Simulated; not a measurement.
# Simulated STM of Ta(100)-c(2x2)-In, hollow site, part 3 of 3

Aim: Tersoff-Hamann images and vacuum spectra of Ta(100)-c(2x2)-In, hollow site.

Plane-wave DFT, PBE, built-in PAW (the session's first sound run).

So far, work function, upper face (eV): step 2 (relaxation) 4.33; step 3 (band densities for the images) 4.35.

## (4) Another functional: hamiltonian.xc = "r2scan"

This step: plane-wave DFT, r2SCAN, built-in PAW; Tersoff-Hamann images, but for the change named below.

The geometry is kept and the functional is r2SCAN; other changes against the main runs: but for the change named below files and cutoff 420 → 500.

Contents of input.yaml:

```yaml
crystal:
  lattice:
    - [4.6810468915, 0.0, 0.0]
    - [0.0, 4.6810468915, 0.0]
    - [0.0, 0.0, 25.7753946274]
  atoms:
    - { symbol: Ta, position: [0.0, 0.0, 0.3297718667] }
    - { symbol: Ta, position: [0.5, 0.5, 0.3297718667] }
    - { symbol: Ta, position: [0.0, 0.5, 0.3939803889] }
    - { symbol: Ta, position: [0.5, 0.0, 0.3939803889] }
    - { symbol: Ta, position: [0.0, 0.0, 0.458171875] }
    - { symbol: Ta, position: [0.5, 0.5, 0.458171875] }
    - { symbol: Ta, position: [0.0, 0.5, 0.522747161] }
    - { symbol: Ta, position: [0.5, 0.0, 0.524245959] }
    - { symbol: Ta, position: [0.0, 0.0, 0.5830199529] }
    - { symbol: Ta, position: [0.5, 0.5, 0.5830199529] }
    - { symbol: In, position: [0.5, 0.0, 0.6537026737] }
kpoints:
  mp_grid: { grid: [14, 14, 1] }
hamiltonian:
  xc: r2scan
scf:
  occupations: { method: fermi_dirac, width: 0.05 }
  convergence: { dr2_threshold: 1.0e-09 }
  n_extra_bands: 23
efield:
  axis: 3
  dipole_correction: true
  ramp_position: 0.97
  ramp_width: 0.06
output:
  band_densities: [{ e_range: [-0.7, 0] }, { e_range: [0, 0.7] }]
  write_potential: true
  write_density: true
  volumetric_format: npy
```

Run with:

```
$ dft run input.yaml --threads 4 --pin off --max-ram 6144MiB --backend cpu --events-out ev --progress --plain --runs-dir out
```

Numbers of over 12 decimals in the logs are rounded to 6 here.

Output:

```text
[...]
Crystal: 11 atoms, lattice volume = 564.796 Å³
Basis set: ecut = 500 eV, 14349 PW (Γ), exchange–correlation on 144×144×768 points (64 copies of the dense FFT grid, shifted against one another)
Bands: 95, of which v1, the nominal top of the filled ones, is band 72 counted from 1 (71 counted from 0)
Symmetry: 8 space group operations
[...]
k-points: 36 of 196
[...]
SCF iter   1: F=—  HF=-105047.950595 eV  |F-HF|=—  |Δ(HF+E_count)|=         —  Δρ=9.16e-3  dr2=8.93e0  dr2_τ=2.19e-1  ethr=1.77e-3  p=-0.011 e·Å  D=-3.68e-3 V/Å  ΔV_dip=0.09 eV  dr2_dipole=2.30e0  V_vac-E_F(+/−)=4.43/4.33 eV  ⟨swp⟩=8.9  Hψ=15992  notcnv=0  defer=177
[...]
SCF iter  12: F=-105047.859024 eV  HF=-105047.859024 eV  |F-HF|=2.04e-10  |Δ(HF+E_count)|=   1.14e-9  Δρ=2.31e-7  dr2=6.75e-10  dr2_τ=4.08e-11  ethr=1.00e-12  p=-0.056 e·Å  D=-1.80e-2 V/Å  ΔV_dip=0.46 eV  dr2_dipole=3.12e-11  V_vac-E_F(+/−)=4.53/4.06 eV  ⟨swp⟩=14.6  Hψ=15225  notcnv=0
SCF 1 converged in 12 iterations: F = -105047.859024 eV  dr2 = 6.75e-10
[...]
SCF converged after 12 iterations
Free energy (F): -105047.859024 eV
[...]
Internal energy: -105047.755641 eV  (E = F + TS)
E sigma→0 (E₀):  -105047.807332 eV
Entropy (-TS):   -0.103383 eV (-9.398 meV/atom)
Fermi energy:    3.794995 eV
Dipole field:    D = -0.017949 V/Å  (p = -0.056024 e·Å, saw-weighted, corrected)
Work function:   Φ+ = 4.5271 eV   Φ− = 4.0645 eV
[...]
--- Band table (eV; the first three rows and the last of 36) ---
  k-point 0: bands = [... 68 lower, 4.3581, 4.3581, 4.4997, 4.4997, 4.6778, 4.7160, 4.7160, 4.9473, ... 19 higher]
  k-point 1: bands = [... 68 lower, 4.2732, 4.2922, 4.4331, 4.4392, 4.5458, 4.5647, 4.7534, 4.9829, ... 19 higher]
  k-point 2: bands = [... 68 lower, 4.0428, 4.0430, 4.2393, 4.2915, 4.3086, 4.4365, 4.7219, 4.8454, ... 19 higher]
  k-point 35: bands = [... 68 lower, 3.5051, 3.5776, 3.5776, 3.6673, 4.3697, 4.4346, 4.4346, 4.4760, ... 19 higher]
--- Band densities, each state counted as filled ---
  window                                       electrons  max residual (eV)  cut levels
  e_range: [-0.7, 0]                            9.744898             4.4e-6           0
  e_range: [0, 0.7]                             8.061224             4.6e-4           0
```

Wall time 5.1 min (4 threads of Arm Neoverse N1, shared host); peak memory 3.9 GiB; 20 min of CPU time.

Numbers from this step:

| Quantity | Value |
| --- | --- |
| energy at zero smearing | -105047.8073 eV |
| work function, upper face | 4.527 eV |
| work function, lower face | 4.064 eV |
| dipole along the normal | -0.05602 e·Å |
| decay constant at -0.7 V | 1.272 Å⁻¹ |
| decay constant at +0.7 V | 1.254 Å⁻¹ |
| step between the vacuum levels | 0.4626 eV |

Tip height over the top atom over a1 and a2. Constant current at the density 1.478e-04 e/Å^3, sample bias -0.7 V.

Ten even steps from '0' (2.41 Å) to '9' (3.31 Å):
```
556678999999987665
455678899999887655
445667889998876654
334567788888776543
233456677777665433
122345666666654322
011234556665543211
001233455555433210
000123445554432100
001233455555433210
011234556665543211
122345666666654322
233456677777665433
334567788888776543
445667889998876654
455678899999887655
556678999999987665
556678999999987665
```
Columns: a1 from 0 to 0.944; rows upwards: a2 from 0 to 0.944.

Tip height over the top atom over a1 and a2. Constant current at the density 9.902e-05 e/Å^3, sample bias +0.7 V.

Ten even steps from '0' (2.17 Å) to '9' (3.34 Å):
```
566788999999988766
556778999999987765
556678899999887665
445667888888876654
334566778887766543
223456677777665432
112345666666654321
001234556665543210
001234555655543210
001234556665543210
112345666666654321
223456677777665432
334566778887766543
445667888888876654
556678899999887665
556778999999987765
566788999999988766
666788999999988766
```
Columns: a1 from 0 to 0.944; rows upwards: a2 from 0 to 0.944.

The work function comes to 4.53 eV, +0.18 eV from the first level.

## (5) Another functional: hamiltonian.xc = "rpbe"

This step: plane-wave DFT, RPBE, built-in PAW; Tersoff-Hamann images, but for the change named below.

The geometry is kept and the functional is RPBE; other changes against the main runs: but for the change named below files.

Edit input.yaml of step 4 so:

```diff
@@ -20,3 +20,3 @@
 hamiltonian:
-  xc: r2scan
+  xc: rpbe
 scf:
```

Output:

```text
[...]
Crystal: 11 atoms, lattice volume = 564.796 Å³
Basis set: ecut = 420 eV, 11039 PW (Γ)
Bands: 95, of which v1, the nominal top of the filled ones, is band 72 counted from 1 (71 counted from 0)
Symmetry: 8 space group operations
[...]
k-points: 36 of 196
[...]
SCF iter   1: F=—  HF=-105048.241704 eV  |F-HF|=—  |Δ(HF+E_count)|=         —  Δρ=7.34e-3  dr2=5.92e0  ethr=1.77e-3  p=-0.011 e·Å  D=-3.68e-3 V/Å  ΔV_dip=0.09 eV  dr2_dipole=1.27e0  V_vac-E_F(+/−)=4.19/4.09 eV  ⟨swp⟩=9.0  Hψ=16247  notcnv=0  defer=116
[...]
SCF iter  12: F=-105048.071392 eV  HF=-105048.071392 eV  |F-HF|=5.82e-11  |Δ(HF+E_count)|=  5.24e-10  Δρ=7.58e-8  dr2=2.28e-10  ethr=1.00e-12  p=-0.040 e·Å  D=-1.28e-2 V/Å  ΔV_dip=0.33 eV  dr2_dipole=2.68e-12  V_vac-E_F(+/−)=4.23/3.90 eV  ⟨swp⟩=2.9  Hψ=5980  notcnv=0
SCF 1 converged in 12 iterations: F = -105048.071392 eV  dr2 = 2.28e-10
[...]
SCF converged after 12 iterations
Free energy (F): -105048.071392 eV
[...]
Internal energy: -105047.962731 eV  (E = F + TS)
E sigma→0 (E₀):  -105048.017061 eV
Entropy (-TS):   -0.108662 eV (-9.878 meV/atom)
Fermi energy:    4.030637 eV
Dipole field:    D = -0.012760 V/Å  (p = -0.039828 e·Å, saw-weighted, corrected)
Work function:   Φ+ = 4.2252 eV   Φ− = 3.8963 eV
[...]
--- Band table (eV; the first three rows and the last of 36) ---
  k-point 0: bands = [... 68 lower, 4.5371, 4.5371, 4.6901, 4.6901, 4.8270, 4.9560, 4.9560, 5.0437, ... 19 higher]
  k-point 1: bands = [... 68 lower, 4.4613, 4.4663, 4.6092, 4.6287, 4.7870, 4.7880, 4.9150, 5.1356, ... 19 higher]
  k-point 2: bands = [... 68 lower, 4.2271, 4.2531, 4.4412, 4.5193, 4.5434, 4.6256, 4.8848, 5.0041, ... 19 higher]
  k-point 35: bands = [... 68 lower, 3.7243, 3.8038, 3.8038, 3.9091, 4.5703, 4.6613, 4.6613, 4.6732, ... 19 higher]
--- Band densities, each state counted as filled ---
  window                                       electrons  max residual (eV)  cut levels
  e_range: [-0.7, 0]                           10.377551             3.2e-6           0
  e_range: [0, 0.7]                             8.918367             5.0e-4           0
```

It took 2.5 min on 4 threads; peak memory 2.6 GiB.

Numbers from this step:

```
energy at zero smearing        : -105048.0171 eV
work function, upper face      : 4.225 eV
work function, lower face      : 3.896 eV
dipole along the normal        : -0.03983 e·Å
decay constant at -0.7 V       : 1.199 Å⁻¹
decay constant at +0.7 V       : 1.164 Å⁻¹
step between the vacuum levels : 0.3289 eV
```

Tip height over the top atom over a1 and a2. Constant current at the density 1.884e-04 e/Å^3, sample bias -0.7 V.

Values in Å, 16 rows by 16 columns:
```
2.86 2.89 2.97 3.06 3.15 3.23 3.28 3.31 3.32 3.31 3.28 3.23 3.15 3.06 2.97 2.89
2.82 2.85 2.93 3.03 3.12 3.19 3.25 3.28 3.29 3.28 3.25 3.19 3.12 3.03 2.93 2.85
2.76 2.79 2.87 2.97 3.06 3.14 3.19 3.23 3.24 3.23 3.19 3.14 3.06 2.97 2.87 2.79
2.67 2.71 2.79 2.89 2.98 3.06 3.12 3.15 3.16 3.15 3.12 3.06 2.98 2.89 2.79 2.71
2.57 2.60 2.69 2.79 2.89 2.97 3.03 3.06 3.08 3.06 3.03 2.97 2.89 2.79 2.69 2.60
2.46 2.50 2.58 2.69 2.79 2.87 2.93 2.97 2.98 2.97 2.93 2.87 2.79 2.69 2.58 2.50
2.37 2.40 2.50 2.60 2.71 2.79 2.85 2.89 2.90 2.89 2.85 2.79 2.71 2.60 2.50 2.40
2.33 2.37 2.46 2.57 2.67 2.76 2.82 2.86 2.87 2.86 2.82 2.76 2.67 2.57 2.46 2.37
2.37 2.40 2.50 2.60 2.71 2.79 2.85 2.89 2.90 2.89 2.85 2.79 2.71 2.60 2.50 2.40
2.46 2.50 2.58 2.69 2.79 2.87 2.93 2.97 2.98 2.97 2.93 2.87 2.79 2.69 2.58 2.50
2.57 2.60 2.69 2.79 2.89 2.97 3.03 3.06 3.08 3.06 3.03 2.97 2.89 2.79 2.69 2.60
2.67 2.71 2.79 2.89 2.98 3.06 3.12 3.15 3.16 3.15 3.12 3.06 2.98 2.89 2.79 2.71
2.76 2.79 2.87 2.97 3.06 3.14 3.19 3.23 3.24 3.23 3.19 3.14 3.06 2.97 2.87 2.79
2.82 2.85 2.93 3.03 3.12 3.19 3.25 3.28 3.29 3.28 3.25 3.19 3.12 3.03 2.93 2.85
2.86 2.89 2.97 3.06 3.15 3.23 3.28 3.31 3.32 3.31 3.28 3.23 3.15 3.06 2.97 2.89
2.87 2.90 2.98 3.08 3.16 3.24 3.29 3.32 3.33 3.32 3.29 3.24 3.16 3.08 2.98 2.90
```
Columns: a1 from 0 to 0.938; rows upwards: a2 from 0 to 0.938.

Tip height over the top atom over a1 and a2. Constant current at the density 1.285e-04 e/Å^3, sample bias +0.7 V.

Ten even steps from '0' (2.09 Å) to '9' (3.35 Å):
```
6677899999998776
5667889999988766
5567788999887765
4456778888877654
3345677777776543
1234566777665432
0123456666654321
0013455666554310
0123456666654321
1234566777665432
3345677777776543
4456778888877654
5567788999887765
5667889999988766
6677899999998776
6677899999998776
```
Columns: a1 from 0 to 0.938; rows upwards: a2 from 0 to 0.938.

The work function comes to 4.23 eV, -0.12 eV from the first level.

## (6) Varying the input

This step: plane-wave DFT, PBE, built-in PAW; Tersoff-Hamann images.

A run with a changed input: it repeats the earlier run that gave the images with kpoints.mp_grid.grid from [14, 14, 1] to [3, 3, 1]; its output block differs too.

Edit input.yaml of step 5 so:

```diff
@@ -18,5 +18,5 @@
 kpoints:
-  mp_grid: { grid: [14, 14, 1] }
+  mp_grid: { grid: [3, 3, 1] }
 hamiltonian:
-  xc: rpbe
+  xc: pbe
 scf:
```

Output:

```text
[...]
Crystal: 11 atoms, lattice volume = 564.796 Å³
Basis set: ecut = 420 eV, 11039 PW (Γ)
Bands: 95, of which v1, the nominal top of the filled ones, is band 72 counted from 1 (71 counted from 0)
Symmetry: 8 space group operations
[...]
k-points: 3 of 9
[...]
SCF iter   1: F=—  HF=-104913.760546 eV  |F-HF|=—  |Δ(HF+E_count)|=         —  Δρ=7.77e-3  dr2=7.43e0  ethr=1.77e-3  p=-0.011 e·Å  D=-3.68e-3 V/Å  ΔV_dip=0.09 eV  dr2_dipole=2.66e0  V_vac-E_F(+/−)=4.26/4.17 eV  ⟨swp⟩=8.3  Hψ=1364  notcnv=0  defer=3
[...]
SCF iter  12: F=-104913.562254 eV  HF=-104913.562254 eV  |F-HF|=1.46e-11  |Δ(HF+E_count)|=   3.74e-9  Δρ=2.41e-7  dr2=5.06e-10  ethr=1.00e-12  p=-0.029 e·Å  D=-9.34e-3 V/Å  ΔV_dip=0.24 eV  dr2_dipole=3.21e-11  V_vac-E_F(+/−)=4.28/4.04 eV  ⟨swp⟩=14.3  Hψ=1183  notcnv=0
SCF 1 converged in 12 iterations: F = -104913.562254 eV  dr2 = 5.06e-10
[...]
SCF converged after 12 iterations
Free energy (F): -104913.562254 eV
[...]
Internal energy: -104913.420825 eV  (E = F + TS)
E sigma→0 (E₀):  -104913.491539 eV
Entropy (-TS):   -0.141429 eV (-12.857 meV/atom)
Fermi energy:    3.935430 eV
Dipole field:    D = -0.009340 V/Å  (p = -0.029151 e·Å, saw-weighted, corrected)
Work function:   Φ+ = 4.2832 eV   Φ− = 4.0424 eV
[...]
--- Band table (eV) ---
  k-point 0: bands = [... 68 lower, 4.3938, 4.3938, 4.5793, 4.5793, 4.7031, 4.8692, 4.8692, 4.9147, ... 19 higher]
  k-point 1: bands = [... 68 lower, 3.3982, 3.5080, 3.6573, 3.6764, 3.8475, 4.1690, 4.2980, 4.4601, ... 19 higher]
  k-point 2: bands = [... 68 lower, 3.7208, 3.8629, 3.9111, 3.9363, 4.0583, 4.0595, 4.4324, 4.4767, ... 19 higher]
--- Band densities, each state counted as filled ---
  window                                       electrons  max residual (eV)  cut levels
  e_range: [-0.7, 0]                           11.333333             4.7e-6           0
  e_range: [0, 0.7]                             8.000000             4.7e-4           0
```

Wall time 12 s (4 threads); peak memory 0.98 GiB.

```tsv
quantity	this run	earlier run	difference
work function, upper face (eV)	4.283	4.350	-0.067
work function, lower face (eV)	4.042	4.024	0.019
dipole along the normal (e·Å)	-0.02915	-0.03948	0.010
decay constant at -0.7 V (Å⁻¹)	1.218	1.221	-0.0026
corrugation at -0.7 V, setpoint from 3 Å (Å)	0.8443	0.9688	-0.12
decay constant at +0.7 V (Å⁻¹)	1.181	1.186	-0.0053
```

What moves beyond 0.01 in its unit (for the dipole 0.5 % and 5e-5 e·Å, for corrugations under 0.1 Å a tenth of their size): dipole along the normal (+0.0103 e·Å), corrugation at -0.7 V, setpoint from 3 Å (-0.124 Å), work function, upper face (-0.0665 eV) and work function, lower face (+0.0187 eV).

The change shows in the results, which are not taken further.

## (7) The same run with other settings: efield.amplitude = -0.1

Another changed input: it repeats the earlier run that gave the images with efield.amplitude to -0.1; its output block differs too.

Edit input.yaml of step 6 so:

```diff
@@ -18,3 +18,3 @@
 kpoints:
-  mp_grid: { grid: [3, 3, 1] }
+  mp_grid: { grid: [14, 14, 1] }
 hamiltonian:
@@ -30,2 +30,3 @@
   ramp_width: 0.06
+  amplitude: -0.1
 output:
```

Output:

```text
[...]
Crystal: 11 atoms, lattice volume = 564.796 Å³
Basis set: ecut = 420 eV, 11039 PW (Γ)
Bands: 95, of which v1, the nominal top of the filled ones, is band 72 counted from 1 (71 counted from 0)
Symmetry: 8 space group operations
[...]
k-points: 36 of 196
[...]
SCF iter   1: F=—  HF=-104923.736320 eV  |F-HF|=—  |Δ(HF+E_count)|=         —  Δρ=4.26e-2  dr2=1.44e2  ethr=3.10e-3  p=-0.134 e·Å  D=-4.29e-2 V/Å  ΔV_dip=1.11 eV  dr2_dipole=1.50e-3  V_vac-E_F(+/−)=6.42/7.68 eV  ⟨swp⟩=9.6  Hψ=17065  notcnv=0  defer=54
[...]
SCF iter  16: F=-104913.716425 eV  HF=-104913.716425 eV  |F-HF|=9.60e-10  |Δ(HF+E_count)|=   1.67e-9  Δρ=2.00e-7  dr2=3.71e-10  ethr=1.00e-12  p=-0.184 e·Å  D=-5.90e-2 V/Å  ΔV_dip=1.52 eV  dr2_dipole=1.53e-12  V_vac-E_F(+/−)=3.67/4.52 eV  ⟨swp⟩=20.6  Hψ=19174  notcnv=0
SCF 1 converged in 16 iterations: F = -104913.716425 eV  dr2 = 3.71e-10
[...]
SCF converged after 16 iterations
Free energy (F): -104913.716425 eV
[...]
Internal energy: -104913.607596 eV  (E = F + TS)
E sigma→0 (E₀):  -104913.662010 eV
Entropy (-TS):   -0.108828 eV (-9.893 meV/atom)
Fermi energy:    3.952043 eV
Dipole field:    D = -0.058976 V/Å  (p = -0.184080 e·Å, saw-weighted, corrected)
Work function:   not extracted (applied field tilts the vacuum); planar V_es + V_field profile in the machine report
[...]
--- Band table (eV; the first three rows and the last of 36) ---
  k-point 0: bands = [... 68 lower, 4.4494, 4.4494, 4.6050, 4.6050, 4.7351, 4.8890, 4.8890, 4.9534, ... 19 higher]
  k-point 1: bands = [... 68 lower, 4.3747, 4.3773, 4.5204, 4.5442, 4.7137, 4.7185, 4.8280, 5.0581, ... 19 higher]
  k-point 2: bands = [... 68 lower, 4.1393, 4.1682, 4.3584, 4.4476, 4.4655, 4.5475, 4.7991, 4.9193, ... 19 higher]
  k-point 35: bands = [... 68 lower, 3.6398, 3.7192, 3.7192, 3.8339, 4.4993, 4.5862, 4.5862, 4.5940, ... 19 higher]
--- Band densities, each state counted as filled ---
  window                                       electrons  max residual (eV)  cut levels
  e_range: [-0.7, 0]                           10.418367             4.9e-6           0
  e_range: [0, 0.7]                             9.000000             3.5e-4           0
```

It took 3.8 min on 4 threads; peak memory 2.6 GiB.

Numbers from this step:

```yaml
energy_at_zero_smearing: -104913.6620 eV
dipole_along_the_normal: -0.1841 e·Å
decay_constant_at_minus_0p7_v: 1.183 Å⁻¹
decay_constant_at_plus_0p7_v: 1.145 Å⁻¹
```

Tip height over the top atom over a1 and a2. Constant current at the density 1.871e-04 e/Å^3, sample bias -0.7 V.

Ten even steps from '0' (2.35 Å) to '9' (3.33 Å):
```
5567889999988765
4556789999987655
4456778898877654
3345677888776543
2234566777665432
1123455666554321
0012345555543210
0012344555443210
0012345555543210
1123455666554321
2234566777665432
3345677888776543
4456778898877654
4556789999987655
5567889999988765
5567899999998765
```
Columns: a1 from 0 to 0.938; rows upwards: a2 from 0 to 0.938.

Tip height over the top atom over a1 and a2. Constant current at the density 1.293e-04 e/Å^3, sample bias +0.7 V.

Ten even steps from '0' (2.12 Å) to '9' (3.35 Å):
```
6677899999998776
5667889999988766
5566788999887665
4456778888877654
3345667777766543
1234566777665432
0123456666654321
0013455666554310
0123456666654321
1234566777665432
3345667777766543
4456778888877654
5566788999887665
5667889999988766
6677899999998776
6677899999998776
```
Columns: a1 from 0 to 0.938; rows upwards: a2 from 0 to 0.938.

```tsv
quantity	this run	earlier run	difference
dipole along the normal (e·Å)	-0.1841	-0.03948	-0.14
decay constant at -0.7 V (Å⁻¹)	1.183	1.221	-0.038
corrugation at -0.7 V, setpoint from 3 Å (Å)	0.9844	0.9688	0.016
decay constant at +0.7 V (Å⁻¹)	1.145	1.186	-0.041
corrugation at +0.7 V, setpoint from 3 Å (Å)	1.230	1.208	0.022
```

The applied field differs between the two, so the dipoles differ in any case.

Besides the dipole, what moves beyond 0.01 in its unit (for the dipole 0.5 % and 5e-5 e·Å, for corrugations under 0.1 Å a tenth of their size): decay constant at +0.7 V (-0.0408 Å⁻¹), decay constant at -0.7 V (-0.0377 Å⁻¹), corrugation at +0.7 V, setpoint from 3 Å (+0.0217 Å) and corrugation at -0.7 V, setpoint from 3 Å (+0.0157 Å).

## (8) Results

| Item | Value |
| --- | --- |
| work function | 4.35 eV |
| filled states, sample bias -0.2 V, setpoint the mean density at 3 Å | corrugation 0.88 Å, highest over In |
| filled states, sample bias -0.2 V, setpoint the mean density at 4.5 Å | corrugation 0.49 Å, highest over In |
| filled states, sample bias -0.7 V, setpoint the mean density at 3 Å | corrugation 0.97 Å, highest over In |
| filled states, sample bias -0.7 V, setpoint the mean density at 4.5 Å | corrugation 0.56 Å, highest over In |
| filled states, sample bias -1.5 V, setpoint the mean density at 3 Å | corrugation 0.97 Å, highest over In |
| filled states, sample bias -1.5 V, setpoint the mean density at 4.5 Å | corrugation 0.57 Å, highest over In |
| empty states, sample bias +0.2 V, setpoint the mean density at 3 Å | corrugation 1.0 Å, highest over In |
| empty states, sample bias +0.2 V, setpoint the mean density at 4.5 Å | corrugation 0.59 Å, highest over In |
| empty states, sample bias +0.7 V, setpoint the mean density at 3 Å | corrugation 1.2 Å, highest over In |
| empty states, sample bias +0.7 V, setpoint the mean density at 4.5 Å | corrugation 0.70 Å, highest over In |
| empty states, sample bias +1.5 V, setpoint the mean density at 3 Å | corrugation 1.5 Å, highest over In |
| empty states, sample bias +1.5 V, setpoint the mean density at 4.5 Å | corrugation 0.83 Å, highest over In |

In words: The bright spots lie over In in the filled states and over In in the empty states, with corrugations from 0.49 to 1.5 Å. Between 3 and 5 Å the density falls as exp(−2κz) with κ from 1.12 to 1.23 Å⁻¹, so the current drops by a factor of 9.3 to 12 per ångström. The Tersoff-Hamann model takes an s-wave tip and leaves out forces between tip and sample. The in-plane cell was held at the value typed in, not relaxed. Spin-orbit coupling is left out, which matters for the bands of elements this heavy.

[Logs are printed without paths, hosts, clocks, repeated set-up lines and the standing remarks that a program may print on its own settings, such as how far it seeks lower states.]

[Hosts, paths, dates, database ids (printed as entryN), source tags and the programs' standing remarks are cut or masked in the printed files.]
